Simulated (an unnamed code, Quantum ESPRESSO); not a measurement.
# VN(001), 4 layers against a metal electrode: the electrode's level over the Fermi level at a withheld member of a series

Method. Quantum ESPRESSO 7.5, PBE, GBRV ultrasoft. The slab is relaxed neutral, then held. ESM with bc3: vacuum below and a metal electrode about 6 Å above the top atoms. Cold smearing of 0.02 Ry. Charges are set per cell from the starting area. The slabs take the lattice constants of the bulk relaxed by the same program. The series steps the charge of the slab (positive: electrons removed).

```
charge of the slab  electrode's level over the Fermi level (eV)
     1 ×10¹³ e/cm²                                        4.664
     2 ×10¹³ e/cm²                                        5.513
     3 ×10¹³ e/cm²                                        6.370
   4.5 ×10¹³ e/cm²                                        7.665
     6 ×10¹³ e/cm²                                        8.973
     7 ×10¹³ e/cm²                                        9.850
```

To predict: What is the electrode's level over the Fermi level at 8 ×10¹³ e/cm²?

**Worked estimate.** The rows at 6 ×10¹³ e/cm² and 7 ×10¹³ e/cm² give a slope of (9.850 − (8.973))/(7 − (6)) = 0.877, so a straight line gives 10.727 eV. A parabola through these and the row at 4.5 ×10¹³ e/cm² gives 10.731 eV.

**Check.** 10.731 eV. The line misses by −0.004 and the parabola by 0.000 eV. Both misses are under 5 % of the step from the nearer row.

Caveats: Vacuum fills the gap; ions don't answer the charge; added electrons can spill towards the electrode at the most negative charges. Members without a usable value, or on the other side of zero field or charge, are not listed.

Wall times in the study that this comes from, which may hold more runs than are used here (Quantum ESPRESSO's pw.x, SCF, PBE, VN, 8 atoms, k-mesh 10×10×1, cutoff 40 Ry): 10 runs, 2.4 to 3.4 min each, on 4 MPI ranks of Arm Neoverse V1, shared host.

[Logs are printed without paths, hosts, clocks, repeated set-up lines and the standing remarks that a program may print on its own settings, such as how far it seeks lower states.]
